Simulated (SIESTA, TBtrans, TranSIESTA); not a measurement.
# Transport through K chain with one bond drawn out by 0.3 Å, first of a series, part 2 of 5

How does the conductance change along a series of junctions, the first being K chain with one bond drawn out by 0.3 Å? The current runs along the third cell vector; the first and last atoms are layers of the leads.

SIESTA 5.4.2, TranSIESTA 5.4.2 and TBtrans 5.4.2; LDA, numerical atomic orbitals (DZP), PseudoDojo norm-conserving files converted to PSML; Green functions with half-infinite leads (the session's first sound run).

So far. Step 2 (The electrode): SIESTA lists orbital radii in bohr. The longest on the lead's atoms, 9.87 bohr, is 5.22 Å, so two such orbitals overlap up to 10.45 Å; the nearest atoms of layers two apart are 12.30 Å apart. The projectors of the pseudopotentials let the Hamiltonian reach a little farther than the overlap. Step 3 (The junction at zero bias, case stretch 0.3 Å): The open region is not held to a fixed charge; it ends 5.5e-4 electron over neutrality, which is small.

## 4. T(E) at 0 V, case stretch 0.3 Å

This step: LDA, numerical atomic orbitals (DZP), PseudoDojo norm-conserving files converted to PSML; open system by non-equilibrium Green functions (TBtrans 5.4.2).

With the Hamiltonian fixed, the transmission follows on an energy grid along the real axis; no further self-consistency is needed.

File TBT.fdf:

```
TS.Voltage 0 eV
%block TBT.k
  1 0 0 0.0
  0 1 0 0.0
  0 0 1 0.0
%endblock TBT.k
%block TBT.Contour.line
  from -2.0125 eV to 2.0125 eV
  delta 0.025 eV
  method mid-rule
%endblock TBT.Contour.line
TBT.T.Bulk true
TBT.DOS.Gf true
TBT.T.Eig 3
TBT.Elecs.Eta 0.0001 eV
TBT.DOS.A true
TBT.Current.Orb true
%include DEV.fdf
```

Command:

```bash
> OMP_NUM_THREADS=1 mpirun -n 4 tbtrans TBT.fdf > s0.tbt0.out
```

The program printed:

```text
[set-up: chosen lines alone; mixer, timer, moment and ruler lines and repeats of a warning are left out throughout]
                           *  WELCOME TO TBtrans  *
reinit: Reading from file TBT.fdf
reinit: System Label: DEV
tbt: Number of transport k-points = 1
tbt: Electronic temperature (reference)             =  300.0000 K
tbt: No applied bias
tbt:           >> Electrodes <<
tbt: >> Left
tbt:   Chemical shift                               =    0.000000 eV
tbt:   Electronic temperature                       =  300.000000 K
tbt:   Electrode self-energy imaginary Eta          =  0.1000E-03 eV
tbt: >> Right
tbt:   Chemical shift                               =    0.000000 eV
tbt:   Electronic temperature                       =  300.000000 K
tbt:   Electrode self-energy imaginary Eta          =  0.1000E-03 eV
ts:              >> TBtrans contour <<
 Left principal cell is perfect!
 Right principal cell is perfect!
Region (4): [A]-device
  [ 3 -- 6 ]
  [ 1 -- 2 ]
  [ 3 -- 4 ]
  [ 7 -- 8 ]
  [ 5 -- 6 ]
Region (3): [TRI] device region
tbt: [memory] sum of electrode and sparse: 158.227 kB
tbt: Estimated file size of DEV.TBT.nc: 1.073 MB
[...]
Currents (ensure entire Fermi function window):
Left -> Right, V [V] / I [A]:  0.00000     V /  0.00000     A
Left -> Right, V [V] / P [W]:  0.00000     V /  0.00000     W
```

It took 0.66 s on 4 MPI ranks of Arm Neoverse V2, shared host; peak memory 0.18 GiB.

Numbers from this step:

* transmission at the Fermi level: 0.9931
* open channels of the lead: 0.9996
* conductance: 0.9931 G₀
* thermopower: -0.07709 μV/K

One spin; set to 0 where a lead has no channel. Table of transmission by energy, zero at the Fermi level:

```
energy (eV)  transmission
     -2.000             0
     -1.900             0
     -1.800             0
     -1.700             0
     -1.600             0
     -1.500             0
     -1.400             0
     -1.300             0
     -1.200             0
     -1.100             0
     -1.000             0
     -0.900             0
     -0.800             0
     -0.700             0
     -0.600         0.854
     -0.500         0.953
     -0.400         0.976
     -0.300         0.985
     -0.200         0.990
     -0.100         0.992
      0.000         0.993
      0.100         0.994
      0.200         0.994
      0.300         0.995
      0.400         0.995
      0.500         0.996
      0.600         0.996
      0.700         0.997
      0.800         0.998
      0.900         0.998
      1.000         0.999
      1.100         0.999
      1.200         1.000
      1.300         1.000
      1.400         0.999
      1.500         0.997
      1.600         0.981
      1.650          2.42
      1.700          1.83
      1.800          1.93
      1.900          1.96
      2.000          1.97
```

Mulliken DOS an atom, one spin over height of the atomic layer and energy from the Fermi level.

log10 of the mean of each cell in states/eV; the least values stand at a floor. Values, 12 rows by 4 columns:
```
 0.1  0.2  0.2  0.1
 0.0  0.0  0.0  0.0
-0.6 -0.6 -0.6 -0.6
-0.6 -0.5 -0.5 -0.6
-0.6 -0.5 -0.5 -0.6
-0.5 -0.4 -0.4 -0.5
-0.4 -0.3 -0.3 -0.4
-0.1  0.0  0.0 -0.1
-3.9 -4.1 -4.1 -3.9
-4.6 -5.3 -5.3 -4.6
-4.6 -5.3 -5.3 -4.6
-4.7 -5.3 -5.3 -4.7
```
Columns: height of the atomic layer (Å) from 10.2 to 22.9; rows upwards: energy from the Fermi level (eV) from -2 to 2.

One spin. Open channels of the lead against energy, zero at the Fermi level:

energy (eV), open channels of the lead and a bar:
```
   -0.700       0.00 
   -0.600       1.00 ###############
   -0.500       1.00 ###############
   -0.400       1.00 ###############
   -0.300       1.00 ###############
   -0.200       1.00 ###############
   -0.100       1.00 ###############
    0.000       1.00 ###############
    0.100       1.00 ###############
    0.200       1.00 ###############
    0.300       1.00 ###############
    0.400       1.00 ###############
    0.500       1.00 ###############
    0.600       1.00 ###############
    0.700       1.00 ###############
    0.800       1.00 ###############
    0.900       1.00 ###############
    1.000       1.00 ###############
    1.100       1.00 ###############
    1.200       1.00 ###############
    1.300       1.00 ###############
    1.400       1.00 ###############
    1.500       1.00 ###############
    1.600       1.00 ###############
    1.700       2.00 ##############################
    1.800       2.00 ##############################
    1.900       2.00 ##############################
    2.000       2.00 ##############################
```

The density of states, device has structure finer than the step of the table below, so its rows give means over 0.2 eV, whole bins alone (the curve runs from -2 to 2 eV). Peaks (eV: height): -0.65: 7.29, 1.62: 20.2.

One spin; device region. Density of states, device against energy, zero at the Fermi level; means over each step:

```
energy (eV)  density of states, device (states/eV)
       -0.8                                 3.0e-4
       -0.6                                   4.28
       -0.4                                   2.61
       -0.2                                   1.84
        0.0                                   1.52
        0.2                                   1.35
        0.4                                   1.25
        0.6                                   1.18
        0.8                                   1.12
        1.0                                   1.07
        1.2                                   1.04
        1.4                                   1.05
        1.6                                   7.50
        1.8                                   6.65
```

The eigenchannel transmission by energy, zero at the Fermi level:

```
energy (eV)  channel 1  channel 2  channel 3
     -0.700     1.5e-8    6.4e-11          0
     -0.600      0.854    1.0e-10          0
     -0.500      0.953    9.9e-11          0
     -0.400      0.976    9.7e-11          0
     -0.300      0.985    9.6e-11          0
     -0.200      0.990    9.5e-11          0
     -0.100      0.992    9.3e-11          0
      0.000      0.993    9.2e-11          0
      0.100      0.994    9.1e-11          0
      0.200      0.994    8.9e-11          0
      0.300      0.995    8.8e-11          0
      0.400      0.995    8.6e-11          0
      0.500      0.996    8.5e-11          0
      0.600      0.996    8.3e-11          0
      0.700      0.997    8.1e-11          0
      0.800      0.998    7.9e-11          0
      0.900      0.998    7.7e-11          0
      1.000      0.999    7.5e-11          0
      1.100      0.999    7.3e-11          0
      1.200      1.000    7.0e-11    2.4e-14
      1.300      1.000    6.8e-11    2.8e-13
      1.400      0.999    6.5e-11    4.7e-12
      1.500      0.997    1.8e-10    1.8e-10
      1.600      0.981     2.6e-7     2.6e-7
      1.700      0.915      0.915     7.8e-7
      1.800      0.965      0.965     1.7e-7
      1.900      0.978      0.978     2.9e-7
      2.000      0.983      0.983     6.0e-5
```

The conductance is 0.993 G0. At the Fermi level one eigenchannel carries it, with T = 0.99. By hand: With G0 = 2e²/h = 77.48 µS, G = 0.993 × 77.48 µS = 76.9 µS, a resistance of 13.0 kΩ.

## 5. Self-consistent junction under bias, case stretch 0.3 Å

This step: LDA, numerical atomic orbitals (DZP), PseudoDojo norm-conserving files converted to PSML; open system by non-equilibrium Green functions (TranSIESTA 5.4.2).

The lower lead's level is set to +0.25 eV and the upper one's to -0.25 eV. The run starts from the density of the voltage before, since a large jump in bias often fails to converge.

File DEV.fdf:

```
SystemLabel DEV
NumberOfAtoms 8
NumberOfSpecies 1
%block ChemicalSpeciesLabel
  1 19 K
%endblock ChemicalSpeciesLabel
LatticeConstant 1.0 Ang
%block LatticeVectors
  9.000000 0.000000 0.000000
  0.000000 9.000000 0.000000
  0.000000 0.000000 33.100000
%endblock LatticeVectors
AtomicCoordinatesFormat Ang
%block AtomicCoordinatesAndAtomicSpecies
  4.500000 4.500000 2.050000 1
  4.500000 4.500000 6.150000 1
  4.500000 4.500000 10.250000 1
  4.500000 4.500000 14.350000 1
  4.500000 4.500000 18.750000 1
  4.500000 4.500000 22.850000 1
  4.500000 4.500000 26.950000 1
  4.500000 4.500000 31.050000 1
%endblock AtomicCoordinatesAndAtomicSpecies
XC.Functional LDA
XC.Authors PW92
PAO.BasisSize DZP
PAO.EnergyShift 0.01 Ry
PAO.SplitNorm 0.15
Mesh.Cutoff 300 Ry
ElectronicTemperature 300 K
Spin non-polarized
MaxSCFIterations 120
SCF.MustConverge true
SCF.DM.Tolerance 0.002
SCF.H.Tolerance 0.03 eV
TS.SCF.DM.Tolerance 0.0001
TS.SCF.H.Tolerance 3.675e-04 Ry
SCF.Mixer.Method Pulay
SCF.Mixer.Weight 0.1
SCF.Mixer.History 4
WriteMullikenPop 1
%block kgrid.MonkhorstPack
  1 0 0 0.0
  0 1 0 0.0
  0 0 5 0.0
%endblock kgrid.MonkhorstPack
%block TS.Elecs
  Left
  Right
%endblock TS.Elecs
%block TS.Elec.Left
  HS ELEC.TSHS
  DM-init bulk
  chemical-potential Left
  semi-inf-direction -A3
  electrode-position 1
  bulk true
  Eta 0.0001 eV
  Out-of-core true
  tbt.Out-of-core false
%endblock TS.Elec.Left
%block TS.Elec.Right
  HS ELEC.TSHS
  DM-init bulk
  chemical-potential Right
  semi-inf-direction +A3
  electrode-position end -1
  bulk true
  Eta 0.0001 eV
  Out-of-core true
  tbt.Out-of-core false
%endblock TS.Elec.Right
%block TS.ChemPots
  Left
  Right
%endblock TS.ChemPots
%block TS.ChemPot.Left
  mu V/2
  contour.eq
    begin
      C-Left
      T-Left
    end
%endblock TS.ChemPot.Left
%block TS.Contour.C-Left
  part circle
  from -60.0 eV + V/2 to -10 kT + V/2
  points 40
  method g-legendre
%endblock TS.Contour.C-Left
%block TS.Contour.T-Left
  part tail
  from prev to inf
  points 10
  method g-fermi
%endblock TS.Contour.T-Left
%block TS.ChemPot.Right
  mu -V/2
  contour.eq
    begin
      C-Right
      T-Right
    end
%endblock TS.ChemPot.Right
%block TS.Contour.C-Right
  part circle
  from -60.0 eV - V/2 to -10 kT - V/2
  points 40
  method g-legendre
%endblock TS.Contour.C-Right
%block TS.Contour.T-Right
  part tail
  from prev to inf
  points 10
  method g-fermi
%endblock TS.Contour.T-Right
TS.Elecs.Neglect.Principal true
TS.Contours.Eq.Pole 2.5 eV
%block TS.Contours.nEq
  neq
%endblock TS.Contours.nEq
%block TS.Contour.nEq.neq
  part line
  from -|V|/2 - 5 kT to |V|/2 + 5 kT
  delta 0.02 eV
  method mid-rule
%endblock TS.Contour.nEq.neq
SaveElectrostaticPotential true
DM.UseSaveDM true
SolutionMethod transiesta
TS.Voltage 0.5 eV
TS.SCF.dQ.Converge false
TS.Contours.nEq.Eta 0.005 eV
```

Command:

```bash
> OMP_NUM_THREADS=1 mpirun -n 4 siesta DEV.fdf > s0.scf0.5.out
```

The program printed:

```text
[set-up: chosen lines alone; mixer, timer, moment and ruler lines and repeats of a warning are left out throughout]
                           *  WELCOME TO SIESTA  *
reinit: Reading from file DEV.fdf
reinit: System Label: DEV
Semicore shell(s) with  8 electrons included in the valence for K
# WARNING: This information might be incomplete!
siesta: System type = bulk
initatomlists: Number of atoms, orbitals, and projectors:      8    72   144
redata: Spin configuration                          = none
redata: Mesh Cutoff                                 =   300.0000 Ry
redata: Max. number of SCF Iter                     =      120
Total number of electrons:    72.000000
siesta: k-grid: Number of k-points = 3
ts: Voltage                                         =    0.5000 Volts
ts: Electronic temperature                          =  300.000000 K
ts: Solution method                                 =    BTD
ts:           >> Electrodes <<
ts: >> Left
ts:   Semi-infinite direction for electrode         = negative wrt. E3
ts:   Chemical shift                                =    0.250000 eV
ts:   Electronic temperature                        =  300.000000 K
ts:   Bulk H, S in electrode region                 =    T
ts: >> Right
ts:   Semi-infinite direction for electrode         = positive wrt. E3
ts:   Chemical shift                                =   -0.250000 eV
ts:   Electronic temperature                        =  300.000000 K
ts:   Bulk H, S in electrode region                 =    T
ts:            >> Residual contour <<
ts:    Number of poles                              =   16
ts:    Number of poles                              =   16
ts:          >> Equilibrium contour <<
ts:         >> non-Equilibrium contour <<
 Left principal cell is perfect!
 Right principal cell is perfect!
Attempting to read DM, EDM from TSDE file... Succeeded...
                     *  WELCOME TO TRANSIESTA  *
InitMesh: MESH = 96 x 96 x 360 = 3317760
InitMesh: Mesh cutoff (required, used) =   300.000   314.456 Ry
[...]
transiesta: Charge distribution, target =     72.00000
Total charge                  [Q]  :     72.00047
Device                        [D]  :     35.74324
Left                          [E1] :    17.73490
Left                 / device [C1] :     0.26116
Right                         [E2] :    17.73490
Right                / device [C2] :     0.26116
Other                         [O]  :      0.26510
Excess charge                [dQ]  :  4.67510E-04
ts-q:         D        E1        C1        E2        C2         dQ
ts-q:    35.667    17.735     0.221    17.735     0.233 -0.144E+00
[...]
iscf     Eharris(eV)        E_KS(eV)     FreeEng(eV)     dDmax    Ef(eV) dHmax(eV)
ts-scf:    1    -8081.074068    -8081.710892    -8081.710892  0.101716 -2.451984  0.793018
ts-q:    35.805    17.735     0.232    17.735     0.239  0.108E-01
ts-scf:    2    -8082.648525    -8082.197495    -8082.197495  0.055435 -2.451984  0.260188
ts-q:    35.753    17.735     0.228    17.735     0.244 -0.395E-01
ts-scf:    3    -8081.948592    -8082.076512    -8082.076512  0.012875 -2.451984  0.144603
ts-q:    35.763    17.735     0.228    17.735     0.250 -0.245E-01
ts-scf:    4    -8082.197518    -8082.135944    -8082.135944  0.006121 -2.451984  0.072987
ts-q:    35.765    17.735     0.227    17.735     0.256 -0.177E-01
ts-scf:    5    -8082.211596    -8082.173585    -8082.173585  0.004491 -2.451984  0.036248
ts-q:    35.764    17.735     0.226    17.735     0.257 -0.177E-01
ts-scf:    6    -8082.181457    -8082.177459    -8082.177459  0.001603 -2.451984  0.023732
ts-q:    35.762    17.735     0.226    17.735     0.258 -0.197E-01
ts-scf:    7    -8082.166534    -8082.172071    -8082.172071  0.002085 -2.451984  0.008826
ts-q:    35.762    17.735     0.225    17.735     0.258 -0.196E-01
ts-scf:    8    -8082.171123    -8082.171590    -8082.171590  0.000484 -2.451984  0.006326
ts-q:    35.762    17.735     0.225    17.735     0.258 -0.197E-01
ts-scf:    9    -8082.168789    -8082.170201    -8082.170201  0.000523 -2.451984  0.003934
ts-q:    35.762    17.735     0.225    17.735     0.258 -0.196E-01
ts-scf:   10    -8082.169796    -8082.169990    -8082.169990  0.000154 -2.451984  0.003201
ts-q:    35.762    17.735     0.225    17.735     0.258 -0.195E-01
ts-scf:   11    -8082.167087    -8082.168539    -8082.168539  0.000219 -2.451984  0.001750
ts-q:    35.762    17.735     0.225    17.735     0.258 -0.196E-01
ts-scf:   12    -8082.165832    -8082.167189    -8082.167189  0.000134 -2.451984  0.000714
ts-q:    35.762    17.735     0.225    17.735     0.258 -0.197E-01
ts-scf:   13    -8082.166399    -8082.166798    -8082.166798  0.000041 -2.451984  0.000385
SCF Convergence by DM+H criterion
max |DM_out - DM_in|         :     0.0000409794
max |H_out - H_in|      (eV) :     0.0003851488
     Q(TS) - Q(dev)          :    -0.0196861000
SCF cycle converged after 13 iterations
[...]
siesta: E_KS(eV) =            -6502.4336
[...]
Max    0.180589    constrained
[...]
Max    0.180589    constrained
[...]
transiesta: Charge distribution, target =     72.00000
Total charge                  [Q]  :     71.98031
Device                        [D]  :     35.76238
Left                          [E1] :    17.73490
Left                 / device [C1] :     0.22509
Right                         [E2] :    17.73490
Right                / device [C2] :     0.25795
Other                         [O]  :      0.26510
Excess charge                [dQ]  : -1.96861E-02
[...]
siesta: Final energy (eV):
siesta:  Band Struct. =   -1454.624618
siesta:       Kinetic =    2229.566644
siesta:       Hartree =    3577.940083
siesta:         Edftu =       0.000000
siesta:       Eso     =       0.000000
siesta:    Ext. field =       0.000000
siesta:         Exch. =   -1198.259833
siesta:         Corr. =    -140.651923
siesta:     Bulk bias =       0.000000
siesta:   Exch.-corr. =   -1338.911756
siesta:  Ion-electron =   -9579.998972
siesta:       Ion-ion =   -1391.029626
siesta:       Ekinion =       0.000000
siesta: D3 dispersion =       0.000000
siesta:         Total =   -6502.433626
ts:         E-dN  =      -0.082721
ts:     Band Stru =    -727.328622
ts:       Kinetic =    1114.827799
ts:      Ion-elec =  -10044.993299
ts:         Total =   -8082.166798
siesta:         Fermi =      -2.451984
siesta: Atomic forces (eV/Ang):
siesta:      1   -0.000000   -0.000000   -0.035844
siesta:      2   -0.000000   -0.000000    0.160125
siesta:      3   -0.000000   -0.000000   -0.148254
siesta:      4   -0.000000   -0.000000    0.066039
siesta:      5   -0.000000   -0.000000   -0.072933
siesta:      6   -0.000000   -0.000000   -0.180589
siesta:      7   -0.000000    0.000000    0.179712
siesta:      8   -0.000000   -0.000000   -0.002001
siesta: ----------------------------------------
siesta:    Tot   -0.000000   -0.000000   -0.033744
[...]
WARNING: BASIS_ENTHALPY and BASIS_HARRIS_ENTHALPY files are deprecated. They will be removed in future releases.
[...]
Mulliken Atomic Populations:
Atom #   charge [q] valence [e]  Species
     1    -0.000037    9.000037  K
     2     0.020044    8.979956  K
     3     0.000269    8.999731  K
     4    -0.009187    9.009187  K
     5     0.012968    8.987032  K
     6    -0.007948    9.007948  K
     7     0.003178    8.996822  K
     8     0.000399    8.999601  K
--------------------
 Total     0.019686
dhscf: Vacuum level (max, mean) =    0.185299   -0.084739 eV
[...]
Job completed
Job completed
```

It took 7.5 s on 4 MPI ranks; peak memory 1.1 GiB.

This step gave:

```
excess charge of the open region : -0.0197 e
```

Electrostatic, mean over the points within 1.5 Å of the atoms' projections. The potential energy less that at 0 V, bias 0.5 V by z:

z (Å), potential energy less that at 0 V, bias 0.5 V (eV) and a bar from the least value:
```
        0      0.250 ##############################
        2      0.221 ############################
        4      0.188 ##########################
        6      0.164 #########################
        8      0.071 ###################
       10      0.013 ################
       12      0.002 ###############
       14     -0.005 ###############
       16     -0.053 ############
       18     -0.062 ###########
       20     -0.032 #############
       22     -0.021 ##############
       24     -0.121 ########
       26     -0.248 
       28     -0.218 ##
       30     -0.220 ##
       32     -0.238 #
```

The open region is not held to a fixed charge; it ends 0.020 electron under neutrality, which is small. Over a third of the bias falls in the electrode layers or within 2 Å of them; a longer scattering region was not tried.

(Part 2 of 5 ends here.)

[Logs are printed without paths, hosts, clocks, repeated set-up lines and the standing remarks that a program may print on its own settings, such as how far it seeks lower states.]

[Hosts, paths, dates, database ids (printed as entryN), source tags and the programs' standing remarks are cut or masked in the printed files.]

[The hand estimate by Mott's formula is printed only where it lies within 25 % of the full integral.]
